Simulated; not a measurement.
# Simulated STM of 1T-CoBrI, 2 layers, AA, part 2 of 4

Aim: Tersoff-Hamann images and vacuum spectra of 1T-CoBrI, 2 layers, AA.

Plane-wave DFT, r2SCAN-D4, built-in PAW (the session's first sound run).

So far. Step 2 (Relaxation): The lattice constant a goes from 3.680 to 3.890 Å.

## Step 3: Band densities for the images

This step: plane-wave DFT, r2SCAN-D4, built-in PAW; Tersoff-Hamann images.

In the Tersoff-Hamann model the current follows the density of the states between the Fermi level and the bias, at the tip's place. That density is a faint tail, so the mesh is dense, empty bands are added and converged tightly, and narrow windows give the spectrum.

The cell differs from the one that the last finished run ended in (c 48.175 → 26.394 Å).

input.yaml reads:

```yaml
crystal:
  lattice:
    - [3.8904510876, 0.0, 0.0]
    - [-1.9452255438, 3.3692294741, 0.0]
    - [0.0, 0.0, 26.3936558314]
  atoms:
    - { symbol: I, position: [0.6666666667, 0.3333333333, 0.3220470879], spin: 0.16 }
    - { symbol: Co, position: [0.0, 0.0, 0.3832579958], spin: 2.54 }
    - { symbol: Br, position: [0.3333333333, 0.6666666667, 0.4344026535], spin: 0.13 }
    - { symbol: I, position: [0.6666666667, 0.3333333333, 0.5655762568], spin: -0.16 }
    - { symbol: Co, position: [0.0, 0.0, 0.6266858722], spin: -2.55 }
    - { symbol: Br, position: [0.3333333333, 0.6666666667, 0.6779529121], spin: -0.13 }
magnetization:
  spin_polarized: true
kpoints:
  mp_grid: { grid: [18, 18, 1] }
hamiltonian:
  xc: r2scan
  dispersion: d4
scf:
  occupations: { method: fermi_dirac, width: 0.05 }
  convergence: { dr2_threshold: 1.0e-09 }
  n_extra_bands: 13
efield:
  axis: 3
  dipole_correction: true
  ramp_position: 0.97
  ramp_width: 0.06
output:
  band_densities:
    - { e_range: [-1.0, 0] }
    - { e_range: [-1.5, 0] }
    - { e_range: [-2.5, 0] }
    - { e_range: [0, 1.0] }
    - { e_range: [0, 1.5] }
    - { e_range: [0, 2.5] }
    - { e_range: [-3.0, -2.8] }
    - { e_range: [-2.8, -2.6] }
    - { e_range: [-2.6, -2.4] }
    - { e_range: [-2.4, -2.2] }
    - { e_range: [-2.2, -2.0] }
    - { e_range: [-2.0, -1.8] }
    - { e_range: [-1.8, -1.6] }
    - { e_range: [-1.6, -1.4] }
    - { e_range: [-1.4, -1.2] }
    - { e_range: [-1.2, -1.0] }
    - { e_range: [-1.0, -0.8] }
    - { e_range: [-0.8, -0.6] }
    - { e_range: [-0.6, -0.4] }
    - { e_range: [-0.4, -0.2] }
    - { e_range: [-0.2, 0.0] }
    - { e_range: [0.0, 0.2] }
    - { e_range: [0.2, 0.4] }
    - { e_range: [0.4, 0.6] }
    - { e_range: [0.6, 0.8] }
    - { e_range: [0.8, 1.0] }
    - { e_range: [1.0, 1.2] }
    - { e_range: [1.2, 1.4] }
    - { e_range: [1.4, 1.6] }
    - { e_range: [1.6, 1.8] }
    - { e_range: [1.8, 2.0] }
    - { e_range: [2.0, 2.2] }
    - { e_range: [2.2, 2.4] }
    - { e_range: [2.4, 2.6] }
    - { e_range: [2.6, 2.8] }
    - { e_range: [2.8, 3.0] }
  band_residual_tolerance: 0.0001
  dos: { projected: true, e_range: [-5, 4] }
  write_potential: true
  write_density: true
  volumetric_format: npy
```

Started as:

```bash
> dft run input.yaml --threads 4 --pin off --max-ram 12288MiB --backend cpu --events-out ev --progress --plain --runs-dir out
```

Numbers of over 12 decimals in the logs are rounded to 6 here.

Output:

```text
[...]
Crystal: 6 atoms, lattice volume = 345.963 Å³
Basis set: ecut = 500 eV, 8731 PW (Γ), exchange–correlation on 120×120×800 points (64 copies of the dense FFT grid, shifted against one another)
Bands: 54, of which v1, the nominal top of the filled ones, is band 41 counted from 1 (40 counted from 0)
Symmetry: 6 space group operations
k-points: 37 of 324 (time reversal used)
[...]
Starting moments: Σ|m| = 5.67 μB on 6 of 6 sites
[...]
SCF iter   1: F=—  HF=-30904.777639 eV  |F-HF|=—  |Δ(HF+E_count)|=         —  Δρ=1.63e-2 (↑1.63e-2 ↓1.61e-2)  dr2=8.96e-1  dr2_τ=2.93e-2  dr2_m=4.97e-1  M=-0.001 μB ∫|m|=5.980 μB  β_m=0.30  ethr=1.32e-3  p=0.000 e·Å  D=2.04e-7 V/Å  ΔV_dip=-0.00 eV  dr2_dipole=5.73e-2  V_vac-E_F(+/−)=5.77/5.77 eV  ⟨swp⟩=3.9  Hψ=29298  notcnv=0  defer=2
[...]
efield: sawtooth ramp at fractional position 0.9700 (set: `efield.ramp_position`, or a place that a band, a saddle search or an elastic batch's reference lends), width 0.0600; the density the first Hamiltonian is built on has a dipole p = 0.000 e·Å; the dipole correction subtracts the counter field D = 2.04e-7 V/Å, which shifts the + side's vacuum level by -0.00 eV against the − side's; the planar-averaged density in the ramp window peaks in size at 5.9e-7 e/Å³
[...]
SCF iter   2: F=—  HF=-30905.263987 eV  |F-HF|=—  |Δ(HF+E_count)|=   4.86e-1  Δρ=1.17e-2 (↑1.17e-2 ↓1.17e-2)  dr2=3.29e-1  dr2_τ=1.98e-2  dr2_m=2.74e-1  M=-0.011 μB ∫|m|=5.983 μB  β_m=0.30  ethr=1.09e-3  p=-0.018 e·Å  D=-9.21e-3 V/Å  ΔV_dip=0.24 eV  dr2_dipole=2.62e-4  V_vac-E_F(+/−)=5.59/5.35 eV  ⟨swp⟩=3.0  Hψ=7299  notcnv=0  defer=307  κ⁻¹=1.0e0(r=1)
[...]
SCF iter  21: F=-30907.930323 eV  HF=-30907.930323 eV  |F-HF|=5.82e-11  |Δ(HF+E_count)|=  7.82e-10  Δρ=4.98e-8 (↑2.67e-8 ↓4.98e-8)  dr2=3.95e-12  dr2_τ=5.69e-14  dr2_m=2.81e-12  M=-0.000 μB ∫|m|=6.100 μB  ethr=1.00e-12  p=-0.045 e·Å  D=-2.36e-2 V/Å  ΔV_dip=0.62 eV  dr2_dipole=1.14e-15  V_vac-E_F(+/−)=5.86/5.24 eV  ⟨swp⟩=8.3  Hψ=12340  notcnv=0
SCF 1 converged in 21 iterations: F = -30907.930323 eV  dr2 = 3.95e-12
[...]
Symmetry: 2 space group operations
k-points: 91 of 324 (time reversal used)
[...]
SCF iter   1: F=—  HF=-30907.930323 eV  |F-HF|=—  |Δ(HF+E_count)|=         —  Δρ=3.36e-7 (↑3.31e-7 ↓3.36e-7)  dr2=3.72e-10  dr2_τ=1.20e-11  dr2_m=1.68e-10  M=-0.000 μB ∫|m|=6.100 μB  ethr=1.00e-12  p=-0.045 e·Å  D=-2.36e-2 V/Å  ΔV_dip=0.62 eV  dr2_dipole=7.17e-16  V_vac-E_F(+/−)=5.86/5.24 eV  ⟨swp⟩=1.9  Hψ=44472  notcnv=0
efield: sawtooth ramp at fractional position 0.9700 (kept from the solve that this one continues, or follows in the run), width 0.0600; the density the first Hamiltonian is built on has a dipole p = -0.045 e·Å; the dipole correction subtracts the counter field D = -2.36e-2 V/Å, which shifts the + side's vacuum level by +0.62 eV against the − side's; the planar-averaged density in the ramp window peaks in size at 5.1e-7 e/Å³
[...]
an SCF along what the orbitals of the run's state read of its open shells (or to have them read: on a GPU, or by another smearing), with 4 of the crystal's symmetry operations given up (91 k-points in place of 37), reached no lower state that the run goes on to. This is no proof of a minimum
[...]
this state was not tested for a lower state beside it, because the mixer in use, unlike msr1, does not test its closes by its own steps (another_mixer; see scf.mixing.algorithm and scf.lower_state_search)
SCF converged after 21 iterations
[...]
Magnetization: -0.0000 μB (41.0000 up, 41.0000 down)
Absolute magnetization: 6.0957 μB (∫|ρ↑−ρ↓|, with the PAW one-centre terms)
[...]
Per-site moments (μB) at R_I (Å): [(0.158871, 1.141314), (2.544010, 1.080988), (0.129203, 1.080988), (-0.156344, 1.140670), (-2.545603, 1.081675), (-0.130522, 1.081675)]
Free energy (F): -30907.930323 eV
[...]
Internal energy: -30907.930256 eV  (E = F + TS)
E sigma→0 (E₀):  -30907.930289 eV
Entropy (-TS):   -0.000067 eV (-0.011 meV/atom)
Fermi energy:    0.321972 eV
Dipole field:    D = -0.023626 V/Å  (p = -0.045170 e·Å, saw-weighted, corrected)
Work function:   Φ+ = 5.8600 eV   Φ− = 5.2364 eV
Levels:          The Fermi level and band energies are counted from a zero that moves with the ramp; work functions are not
[...]
--- Band table (eV; the first three rows and the last of 74) ---
  k-point 0 ↑: bands = [... 37 lower, -0.6133, -0.6133, -0.2668, -0.2668, 1.0844, 2.3434, 2.3434, 3.7515, ... 9 higher]
  k-point 1 ↑: bands = [... 37 lower, -0.7102, -0.5907, -0.4136, -0.2900, 1.1135, 2.2597, 2.3234, 3.8769, ... 9 higher]
  k-point 2 ↑: bands = [... 37 lower, -0.8647, -0.7803, -0.5423, -0.3503, 1.1677, 2.0826, 2.2708, 4.1962, ... 9 higher]
  k-point 36 ↓: bands = [... 37 lower, -1.1657, -0.9914, -0.8846, -0.6990, 0.7187, 1.4450, 1.7397, 4.6094, ... 9 higher]
--- Band densities, each state counted as filled ---
  window                                       electrons  max residual (eV)  cut levels
  e_range: [-1, 0]                   1.432099 + 0.904321             1.3e-6           0
  e_range: [-1.5, 0]                 3.419753 + 3.453704             1.3e-6           0
  e_range: [-2.5, 0]                 6.598765 + 6.604938             1.4e-6           0
  e_range: [0, 1]                    1.000000 + 1.000000             3.2e-5           0
  e_range: [0, 1.5]                  1.320988 + 2.669753             3.2e-5           0
  e_range: [0, 2.5]                  3.000000 + 3.000000             3.2e-5           0
  e_range: [-3, -2.8]                1.101852 + 0.753086             1.2e-6           0
  e_range: [-2.8, -2.6]              0.712963 + 0.959877             1.4e-6           0
  e_range: [-2.6, -2.4]              0.750000 + 1.058642             1.2e-6           0
  e_range: [-2.4, -2.2]              0.858025 + 1.003086             1.4e-6           0
  e_range: [-2.2, -2]                0.592593 + 0.537037             1.4e-6           0
  e_range: [-2, -1.8]                0.438272 + 0.395062             1.4e-6           0
  e_range: [-1.8, -1.6]              0.410494 + 0.388889             1.4e-6           0
  e_range: [-1.6, -1.4]              0.802469 + 0.858025             1.2e-6           0
  e_range: [-1.4, -1.2]              1.043210 + 0.740741             1.3e-6           0
  e_range: [-1.2, -1]                0.685185 + 1.395062             9.0e-7           0
  e_range: [-1, -0.8]                0.768519 + 0.370370             9.8e-7           0
  e_range: [-0.8, -0.6]              0.657407 + 0.324074             1.2e-6           0
  e_range: [-0.6, -0.4]              0.006173 + 0.148148             1.3e-6           0
  e_range: [-0.4, -0.2]              0.000000 + 0.061728             7.1e-7           0
  e_range: [-0.2, 0]                 0.000000 + 0.000000                  -           0
  e_range: [0, 0.2]                  0.000000 + 0.000000                  -           0
  e_range: [0.2, 0.4]                0.000000 + 0.006173             6.3e-7           0
  e_range: [0.4, 0.6]                0.000000 + 0.993827             1.2e-6           0
  e_range: [0.6, 0.8]                0.444444 + 0.000000             2.0e-6           0
  e_range: [0.8, 1]                  0.555556 + 0.000000             3.2e-5           0
  e_range: [1, 1.2]                  0.000000 + 0.320988             3.2e-5           0
  e_range: [1.2, 1.4]                0.074074 + 0.712963             3.0e-5           0
  e_range: [1.4, 1.6]                0.617284 + 0.885802             2.9e-5           0
  e_range: [1.6, 1.8]                0.978395 + 0.080247             2.9e-5           0
  e_range: [1.8, 2]                  0.305556 + 0.000000             2.6e-5           0
  e_range: [2, 2.2]                  0.024691 + 0.000000             2.5e-6           0
  e_range: [2.2, 2.4]                0.000000 + 0.000000                  -           0
  e_range: [2.4, 2.6]                0.000000 + 0.000000                  -           0
  e_range: [2.6, 2.8]                0.000000 + 0.000000                  -           0
  e_range: [2.8, 3]                  0.000000 + 0.000000                  -           0
```

Run time: 6.3 min. Hardware: 4 threads of Arm Neoverse V1, shared host; peak memory 6.2 GiB.

This step gave:

- dipole along the normal: -0.04517 e·Å
- decay constant at -1 V: 1.500 Å⁻¹
- decay constant at -1.5 V: 1.510 Å⁻¹
- decay constant at -2.5 V: 1.509 Å⁻¹
- decay constant at +1 V: 1.226 Å⁻¹
- decay constant at +1.5 V: 1.267 Å⁻¹
- decay constant at +2.5 V: 1.211 Å⁻¹
- step between the vacuum levels: 0.6236 eV

Tip height over the top atom over a1 and a2. Constant current at the density 3.101e-06 e/Å^3, sample bias +1.5 V.

Ten even steps from '0' (3.20 Å) to '9' (3.69 Å), each cell a mean:
```
001123455667777777766544321000
011234556777888887766544321100
123345667788888888776544321111
234556778899999888776544322112
345667888999999988776544322223
456678899999999988766544333334
566788999999999887766544333344
667889999999999887765544444455
677889999999998877665544444556
778889999999988776655444445556
778888999998887766555444445566
777888888888777665554444455566
677777777777766555544444455566
666677777666655554444444455556
556666665555555444444444445555
555555555444444444444444444444
444444444444444444444444444444
322222333334444445554444443333
211112223334445555555444333222
100111223344555555555544332211
000011233445566666665544322100
000012334556667776665544321100
```
Columns: a1 from 0 to 0.967; rows upwards: a2 from 0 to 0.967.

Tip height over the top atom over a1 and a2. Constant current at the density 4.295e-06 e/Å^3, sample bias +1.5 V, tip polarisation 0.4 along the up spin.

Values in Å, 12 rows by 16 columns, each cell a mean:
```
3.23 3.29 3.36 3.43 3.50 3.55 3.58 3.59 3.59 3.57 3.53 3.47 3.40 3.33 3.26 3.22
3.31 3.38 3.46 3.52 3.58 3.61 3.63 3.64 3.62 3.59 3.54 3.48 3.40 3.33 3.28 3.27
3.41 3.48 3.55 3.60 3.64 3.67 3.67 3.67 3.64 3.60 3.54 3.47 3.41 3.35 3.33 3.35
3.49 3.55 3.60 3.65 3.68 3.69 3.69 3.67 3.63 3.58 3.53 3.46 3.41 3.38 3.39 3.43
3.54 3.59 3.64 3.67 3.68 3.68 3.67 3.64 3.60 3.55 3.50 3.45 3.42 3.42 3.44 3.49
3.56 3.60 3.63 3.65 3.66 3.65 3.63 3.60 3.56 3.52 3.47 3.44 3.43 3.44 3.47 3.52
3.55 3.58 3.60 3.61 3.61 3.59 3.57 3.54 3.50 3.47 3.45 3.43 3.44 3.45 3.48 3.52
3.51 3.53 3.54 3.54 3.53 3.52 3.50 3.48 3.46 3.44 3.43 3.43 3.44 3.45 3.47 3.49
3.44 3.45 3.45 3.45 3.44 3.44 3.44 3.43 3.43 3.43 3.43 3.43 3.43 3.43 3.43 3.44
3.36 3.35 3.35 3.36 3.38 3.39 3.41 3.43 3.44 3.45 3.45 3.44 3.42 3.40 3.38 3.37
3.26 3.26 3.28 3.32 3.36 3.40 3.44 3.47 3.48 3.49 3.47 3.45 3.41 3.37 3.32 3.28
3.21 3.23 3.28 3.35 3.41 3.46 3.50 3.53 3.54 3.53 3.50 3.46 3.41 3.34 3.28 3.23
```
Columns: a1 from 0 to 0.967; rows upwards: a2 from 0 to 0.967.

Tip height over the top atom over a1 and a2. Constant current at the density 2.648e-06 e/Å^3, sample bias +1 V, tip polarisation 0.4 along the up spin.

Values in Å, 12 rows by 16 columns, each cell a mean:
```
3.29 3.33 3.39 3.45 3.50 3.55 3.58 3.59 3.59 3.57 3.53 3.48 3.42 3.36 3.31 3.28
3.34 3.40 3.47 3.54 3.59 3.62 3.64 3.65 3.63 3.60 3.55 3.49 3.42 3.36 3.32 3.31
3.42 3.49 3.56 3.61 3.65 3.68 3.69 3.68 3.65 3.61 3.55 3.48 3.42 3.36 3.34 3.36
3.49 3.56 3.61 3.66 3.69 3.70 3.70 3.68 3.64 3.59 3.53 3.46 3.40 3.37 3.38 3.42
3.54 3.60 3.64 3.68 3.70 3.70 3.68 3.65 3.61 3.55 3.49 3.43 3.39 3.38 3.41 3.47
3.56 3.61 3.64 3.67 3.67 3.66 3.64 3.60 3.55 3.50 3.44 3.40 3.38 3.40 3.44 3.50
3.55 3.58 3.61 3.62 3.62 3.60 3.57 3.53 3.48 3.43 3.39 3.37 3.37 3.40 3.45 3.50
3.51 3.54 3.55 3.55 3.54 3.52 3.49 3.45 3.41 3.38 3.36 3.36 3.37 3.40 3.44 3.48
3.45 3.46 3.47 3.46 3.45 3.43 3.41 3.39 3.37 3.36 3.36 3.36 3.37 3.39 3.41 3.43
3.38 3.38 3.38 3.38 3.38 3.38 3.38 3.39 3.39 3.39 3.39 3.39 3.38 3.38 3.37 3.38
3.30 3.30 3.31 3.33 3.36 3.39 3.42 3.44 3.45 3.45 3.44 3.42 3.39 3.37 3.34 3.32
3.27 3.28 3.32 3.36 3.41 3.46 3.49 3.51 3.52 3.51 3.49 3.45 3.41 3.36 3.31 3.28
```
Columns: a1 from 0 to 0.967; rows upwards: a2 from 0 to 0.967.

Tip height over the top atom over a1 and a2. Constant current at the density 5.402e-06 e/Å^3, sample bias -1.5 V, tip polarisation 0.4 along the up spin.

Ten even steps from '0' (3.33 Å) to '9' (3.68 Å), each cell a mean:
```
000122344556666666655433211000
001233455667777777665443211000
112344566778888877765543211000
223456678888998887765543211111
234567788999999887765443211112
345677889999999887765432211122
456778899999999887654432111223
456788999999998876654322111234
567788999999988776543221112234
567788999999887665432211112344
567788899888776654321111112345
567778888877665443211000112345
566777777766554322100000112344
556666666655443211000000112334
445555555443322110000000112234
344444444332211100000000112233
333333332222111100000011112222
222222222111111111111111111122
111111111111222222222221111111
000001111222233333333222211100
000001122233444444443332211000
000011223344555555544433211000
```
Columns: a1 from 0 to 0.967; rows upwards: a2 from 0 to 0.967.

Density over a1 and a2. Constant height 3.5 Å over the top atom, sample bias +1 V, tip polarisation 0.4 along the up spin.

Values in units of 1e-6 e/Å³, 12 rows by 16 columns, each cell a mean:
```
1.7 1.8 2.1 2.4 2.7 3.0 3.3 3.4 3.3 3.2 2.9 2.5 2.2 1.9 1.8 1.7
1.9 2.1 2.5 2.9 3.3 3.7 3.9 3.9 3.8 3.4 3.0 2.6 2.2 1.9 1.8 1.8
2.2 2.6 3.1 3.6 4.0 4.4 4.5 4.3 4.0 3.5 3.0 2.6 2.2 2.0 1.9 2.0
2.6 3.1 3.6 4.1 4.5 4.7 4.6 4.4 3.9 3.4 2.9 2.4 2.1 2.0 2.0 2.2
2.9 3.4 3.9 4.3 4.6 4.6 4.4 4.0 3.5 3.0 2.6 2.2 2.1 2.0 2.2 2.5
3.1 3.5 3.9 4.2 4.3 4.2 3.9 3.5 3.0 2.6 2.3 2.1 2.0 2.1 2.3 2.6
3.0 3.3 3.5 3.7 3.6 3.5 3.2 2.9 2.5 2.3 2.1 2.0 2.0 2.1 2.4 2.6
2.7 2.9 3.0 3.0 3.0 2.8 2.6 2.4 2.2 2.0 2.0 1.9 2.0 2.1 2.3 2.5
2.4 2.4 2.4 2.4 2.4 2.3 2.2 2.1 2.0 2.0 2.0 2.0 2.0 2.1 2.2 2.3
2.0 2.0 2.0 2.0 2.0 2.0 2.0 2.1 2.1 2.1 2.1 2.1 2.0 2.0 2.0 2.0
1.7 1.7 1.8 1.9 2.0 2.1 2.2 2.3 2.4 2.4 2.3 2.2 2.1 2.0 1.9 1.8
1.6 1.7 1.8 2.0 2.2 2.4 2.6 2.8 2.8 2.7 2.6 2.4 2.2 1.9 1.8 1.7
```
Columns: a1 from 0 to 0.967; rows upwards: a2 from 0 to 0.967.

Local density of states 4 A over the top atom against energy, zero at the Fermi level of the run, which the smearing sets inside the gap; values in e/(Å³ eV):

```
energy (eV)  mean over the cell  over Br (atom 6)  over Co (atom 5)
      -2.90              1.2e-6            2.7e-6            4.3e-7
      -2.70              1.1e-6            2.6e-6            4.1e-7
      -2.30              1.8e-6            3.2e-6            9.8e-7
      -2.10              2.2e-6            3.8e-6            1.5e-6
      -1.70              2.9e-6            4.3e-6            2.2e-6
      -1.50              3.7e-6            5.8e-6            2.7e-6
      -1.30              2.8e-6            4.4e-6            2.1e-6
      -0.90              1.0e-6            1.9e-6            7.1e-7
      -0.70              3.2e-7            3.6e-7            2.6e-7
      -0.50              7.1e-8            6.7e-8            6.6e-8
      -0.10                   0                 0                 0
       0.10                   0                 0                 0
       0.50              1.9e-8            2.4e-8            1.7e-8
       0.70              3.5e-7            5.2e-7            3.0e-7
       0.90              2.4e-6            3.7e-6            1.7e-6
       1.30              4.5e-7            6.1e-7            2.3e-7
       1.50              5.7e-6            6.6e-6            4.7e-6
       1.70              6.7e-6            8.6e-6            6.3e-6
       2.10              1.1e-9           2.1e-20          -2.3e-19
       2.30                   0                 0                 0
       2.70                   0                 0                 0
       2.90                   0                 0                 0
```

The spin polarisation of the vacuum states at 4 A by energy, zero at the Fermi level of the run, which the smearing sets inside the gap:

```
energy (eV)  mean over the cell  over Br (atom 6)  over Co (atom 5)
      -2.90               0.516             0.506             0.638
      -2.70              0.0731            0.0919             0.149
      -2.50               0.206             0.323            0.0737
      -2.30              -0.419            -0.358            -0.357
      -2.10              -0.432            -0.236            -0.620
      -1.90              -0.166           0.00133            -0.325
      -1.70              -0.552            -0.473            -0.614
      -1.50               0.582             0.469             0.718
      -1.30              -0.770            -0.819            -0.760
      -1.10              -0.750            -0.890            -0.724
      -0.90              -0.905            -0.948            -0.956
      -0.70              -0.804            -0.811            -0.905
      -0.50              -1.000                -1                -1
      -0.30                  -1                -1                -1
      -0.10                   -                 -                 -
       0.10                   -                 -                 -
       0.30                  -1                 -                -1
       0.50                  -1                -1                -1
       0.70                   1                 1                 1
       0.90                   1                 1                 1
       1.10                  -1                -1                -1
       1.30               0.794             0.800             0.642
       1.50               0.989             0.986             0.991
       1.70               0.999             0.999             0.999
       1.90                   1                 1                 1
       2.10                   1                 -                 -
       2.30                   -                 -                 -
       2.50                   -                 -                 -
       2.70                   -                 -                 -
       2.90                   -                 -                 -
```

States from -1 to 0 eV. The planar mean of the window's density by height over the top atom:

```
height over the top atom (Å)  planar mean of the window's density (e/Å³)
                        1.50                                      6.6e-4
                        1.75                                      3.0e-4
                        2.00                                      1.4e-4
                        2.25                                      6.2e-5
                        2.50                                      2.8e-5
                        2.75                                      1.3e-5
                        3.00                                      6.0e-6
                        3.25                                      2.8e-6
                        3.50                                      1.3e-6
                        3.75                                      6.1e-7
                        4.00                                      2.9e-7
                        4.25                                      1.4e-7
                        4.50                                      6.5e-8
                        4.75                                      3.1e-8
                        5.00                                      1.5e-8
                        5.25                                      7.2e-9
                        5.50                                      3.5e-9
                        5.75                                      1.7e-9
                        6.00                                     8.1e-10
                        6.25                                     3.9e-10
                        6.50                                     1.9e-10
                        6.75                                     9.3e-11
```

(Part 2 of 4 ends here.)

[Logs are printed without paths, hosts, clocks, repeated set-up lines and the standing remarks that a program may print on its own settings, such as how far it seeks lower states.]

[Hosts, paths, dates, database ids (printed as entryN), source tags and the programs' standing remarks are cut or masked in the printed files.]
